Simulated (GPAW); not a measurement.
# Calculated records

```
! title: A Au chain with one bond drawn out: a series of junctions
! method: GPAW LCAO, PAW setups; Landauer transmission from Green's functions with principal layers (ASE), zero bias
! program: GPAW 26.7.0
! settings of one run: stretch 0.2 Å, DZP basis, PBE, grid spacing 0.2 Å, smearing width 0.1 eV, energies (-2, 2, 0.05) eV, broadening 0.0001 eV, 15 k-points along the leads, period 7.8 Å, temperature 500 K, bias (0.1, 0.2, 0.5, 1, 1.5, 2) V
! cost: 9 runs, 4.3 min in all on 1 thread of Arm Neoverse V2, shared host (the runs of this entry)
! notes: The geometry was built from estimated bond lengths and not relaxed, so the numbers describe this model structure. Spin-orbit coupling is left out, which matters for the heavy atoms here. The currents use the zero-bias T(E) throughout, which holds only while the bias is small against the distance to the nearest feature. Within about eight thermal energies of the Fermi level ln T(E) bends sharply from one computed energy to the next, or the lead’s channel count changes, so the thermal averages, above all the thermopower, rest on an interpolation that may be rough. Atomic orbitals end short of the vacuum, so tunnelling across a wide gap comes out too low.
! conductance, first and last member: 1.08 and 0.00555 G₀
! largest and smallest: 1.08 and 0.00555 G₀
CELL_PARAMETERS angstrom
9.00000 0.00000 0.00000
0.00000 9.00000 0.00000
0.00000 0.00000 26.20000
ATOMIC_POSITIONS crystal
Au 0.50000 0.50000 0.04962
Au 0.50000 0.50000 0.14885
Au 0.50000 0.50000 0.24809
Au 0.50000 0.50000 0.34733
Au 0.50000 0.50000 0.44656
Au 0.50000 0.50000 0.55344
Au 0.50000 0.50000 0.65267
Au 0.50000 0.50000 0.75191
Au 0.50000 0.50000 0.85115
Au 0.50000 0.50000 0.95038
```

[Logs are printed without paths, hosts, clocks, repeated set-up lines and the standing remarks that a program may print on its own settings, such as how far it seeks lower states.]

[Hosts, paths, dates, database ids (printed as entryN), source tags and the programs' standing remarks are cut or masked in the printed files.]
